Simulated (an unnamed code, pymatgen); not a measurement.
**Simulating diffraction from Cd3Cu**

Wanted: positions, intensities and indices of the lines of Cd3Cu. A made-up structure: cell and coordinates come from a PBE relaxation of a made-up starting structure.

Library: pymatgen 2026.9.24; kinematic powder X-ray diffraction, neutral independent atoms without anomalous dispersion, Lorentz-polarisation factor of an unpolarised beam without monochromator.

## Run 1: Cu Kα1 X-rays, λ = 1.54056 Å

Contents of sample.cif:

```cif
data_sample
_cell_length_a 4.27331
_cell_length_b 4.27331
_cell_length_c 8.40883
_cell_angle_alpha 90.0000
_cell_angle_beta 90.0000
_cell_angle_gamma 90.0000
_space_group_name_H-M_alt 'I4/mmm'
_space_group_IT_number 139
loop_
_space_group_symop_operation_xyz
  'x,y,z'
  '-x,-y,-z'
  '-y,x,z'
  'y,-x,-z'
  '-x,-y,z'
  'x,y,-z'
  'y,-x,z'
  '-y,x,-z'
  'x,-y,-z'
  '-x,y,z'
  '-y,-x,-z'
  'y,x,z'
  '-x,y,-z'
  'x,-y,z'
  'y,x,-z'
  '-y,-x,z'
  'x+1/2,y+1/2,z+1/2'
  '-x+1/2,-y+1/2,-z+1/2'
  '-y+1/2,x+1/2,z+1/2'
  'y+1/2,-x+1/2,-z+1/2'
  '-x+1/2,-y+1/2,z+1/2'
  'x+1/2,y+1/2,-z+1/2'
  'y+1/2,-x+1/2,z+1/2'
  '-y+1/2,x+1/2,-z+1/2'
  'x+1/2,-y+1/2,-z+1/2'
  '-x+1/2,y+1/2,z+1/2'
  '-y+1/2,-x+1/2,-z+1/2'
  'y+1/2,x+1/2,z+1/2'
  '-x+1/2,y+1/2,-z+1/2'
  'x+1/2,-y+1/2,z+1/2'
  'y+1/2,x+1/2,-z+1/2'
  '-y+1/2,-x+1/2,z+1/2'
loop_
_atom_site_label
_atom_site_type_symbol
_atom_site_fract_x
_atom_site_fract_y
_atom_site_fract_z
_atom_site_occupancy
  Cd1 Cd 0.500000 0.500000 0.000000 1
  Cd2 Cd 0.500000 0.000000 0.250000 1
  Cu1 Cu 0.000000 0.000000 0.000000 1
```

File run.py:

```python
from pymatgen.analysis.diffraction.xrd import XRDCalculator
from pymatgen.io.cif import CifParser

s = CifParser("sample.cif", occupancy_tolerance=1.01).parse_structures(primitive=False)[0]
print(s.composition.formula, "|", len(s), "sites | density %.3f g/cm^3" % s.density)
calc = XRDCalculator(wavelength="CuKa1")
pat = calc.get_pattern(s, two_theta_range=(0, 80))
print("2theta      d       I   hkl x multiplicity")
for tt, d, i, hkls in zip(pat.x, pat.d_hkls, pat.y, pat.hkls):
    if i >= 1:
        print("%7.3f %7.4f %7.2f  " % (tt, d, i) + " ".join("(" + " ".join(map(str, h["hkl"])) + ")x%d" % h["multiplicity"] for h in hkls))
```

```console
$ python run.py
```

```text
Cd6 Cu2 | 8 sites | density 8.668 g/cm^3
2theta      d       I   hkl x multiplicity
 21.113  4.2044    1.24  (0 0 2)x2
 23.331  3.8096    3.88  (1 0 1)x8
 29.537  3.0217    1.07  (1 1 0)x4
 36.592  2.4537  100.00  (1 1 2)x8
 38.374  2.3438    1.05  (1 0 3)x8
 42.263  2.1367   33.00  (2 0 0)x4
 42.989  2.1022   15.69  (0 0 4)x2
 48.829  1.8636    1.05  (2 1 1)x16
 61.306  1.5108   10.36  (2 2 0)x4
 61.865  1.4985   20.12  (2 0 4)x8
 73.558  1.2865   23.65  (3 1 2)x16
 74.582  1.2714   11.37  (1 1 6)x8
 77.783  1.2269   10.12  (2 2 4)x8
```

Time and hardware: 1.2 s on 4 threads of Arm Neoverse V2, on a shared host, peak memory 0.15 GiB.

13 lines are printed; the strongest is 112 at 36.59° (d = 2.454 Å).

## Run 2

Contents of run.py:

```python
from pymatgen.analysis.diffraction.xrd import XRDCalculator
from pymatgen.core import Structure

s = Structure.from_file("sample.cif")
print(s.composition.formula, "|", len(s), "sites | density %.3f g/cm^3" % s.density)
calc = XRDCalculator(wavelength=0.7749, debye_waller_factors={"Cd": 0.0028, "Cu": 0.0029})
pat = calc.get_pattern(s, two_theta_range=(0, 40))
print("two_theta,d_spacing,intensity,reflections")
for tt, d, i, hkls in zip(pat.x, pat.d_hkls, pat.y, pat.hkls):
    if i < 0.1:
        continue
    print(f"{tt:.3f},{d:.4f},{i:.2f}," + " ".join("(" + " ".join(map(str, h["hkl"])) + ")x%d" % h["multiplicity"] for h in hkls))
```

```console
$ python run.py
```

```text
Cd6 Cu2 | 8 sites | density 8.668 g/cm^3
two_theta,d_spacing,intensity,reflections
10.575,4.2044,1.15,(0 0 2)x2
11.675,3.8096,3.65,(1 0 1)x8
14.734,3.0217,1.03,(1 1 0)x4
18.170,2.4537,100.00,(1 1 2)x8
19.031,2.3438,1.06,(1 0 3)x8
20.895,2.1367,34.05,(2 0 0)x4
21.241,2.1022,16.25,(0 0 4)x2
23.473,1.9048,0.60,(2 0 2)x8
24.000,1.8636,1.12,(2 1 1)x16
25.949,1.7257,0.45,(1 1 4)x8
28.408,1.5790,0.69,(2 1 3)x16
28.669,1.5649,0.34,(1 0 5)x8
29.719,1.5108,11.81,(2 2 0)x4
29.969,1.4985,23.00,(2 0 4)x8
31.626,1.4218,0.25,(2 2 2)x8
32.029,1.4044,0.24,(3 0 1)x8
33.323,1.3513,0.22,(3 1 0)x8
35.055,1.2865,27.60,(3 1 2)x16
35.486,1.2714,13.25,(1 1 6)x8
35.530,1.2699,0.18,(3 0 3)x8
35.743,1.2625,0.35,(2 1 5)x16
36.819,1.2269,11.71,(2 2 4)x8
38.554,1.1736,0.28,(3 2 1)x16
38.613,1.1719,0.14,(2 0 6)x8
39.150,1.1564,0.14,(1 0 7)x8
39.857,1.1367,0.26,(3 1 4)x16
```

Time and hardware: 1.2 s on 4 threads of Arm Neoverse V2, with other jobs on the host, peak memory 0.15 GiB.

What went wrong?

The fault: U values given where B is asked. The program takes B = 8π²U, about 79 times U, so these values damp almost nothing and high-angle lines come out too strong. This output isn't the pattern of the compound under the conditions meant.

## Run 3: X-rays of λ = 0.3372 Å

File run.py:

```python
from pymatgen.analysis.diffraction.xrd import XRDCalculator
from pymatgen.core import Structure

s = Structure.from_file("sample.cif")
print(s.composition.formula, "|", len(s), "sites | density %.3f g/cm^3" % s.density)
calc = XRDCalculator(wavelength=0.3372, debye_waller_factors={"Cd": 0.69, "Cu": 0.94})
pat = calc.get_pattern(s, two_theta_range=(2, 19))
print("2theta      d       I   hkl x multiplicity")
for tt, d, i, hkls in zip(pat.x, pat.d_hkls, pat.y, pat.hkls):
    if i >= 2:
        print("%7.3f %7.4f %7.2f  " % (tt, d, i) + " ".join("(" + " ".join(map(str, h["hkl"])) + ")x%d" % h["multiplicity"] for h in hkls))
```

```console
$ python run.py
```

```text
Cd6 Cu2 | 8 sites | density 8.668 g/cm^3
2theta      d       I   hkl x multiplicity
  5.073  3.8096    3.77  (1 0 1)x8
  7.880  2.4537  100.00  (1 1 2)x8
  9.052  2.1367   33.72  (2 0 0)x4
  9.200  2.1022   16.07  (0 0 4)x2
 12.814  1.5108   11.23  (2 2 0)x4
 12.920  1.4985   21.83  (2 0 4)x8
 15.061  1.2865   25.42  (3 1 2)x16
 15.241  1.2714   12.17  (1 1 6)x8
 15.798  1.2269   10.66  (2 2 4)x8
 18.160  1.0683    3.12  (4 0 0)x4
```

Time and hardware: 1.2 s on 4 threads of Arm Neoverse V2, on a shared host, peak memory 0.16 GiB.

10 lines are printed; the strongest is 112 at 7.88° (d = 2.454 Å).

**Reading.** The cell of run 1 is tetragonal, I4/mmm. All indices obey h+k+l=2n, so the lattice is body-centred (I). The space group sets no further condition on zones or rows. Absences alone leave I4, I-4, I4/m, I422, I4mm, I-4m2, I-42m and I4/mmm; intensities must choose among them.

[Logs are printed without paths, hosts, clocks, repeated set-up lines and the standing remarks that a program may print on its own settings, such as how far it seeks lower states.]

[A formula made up here can match a known compound.]
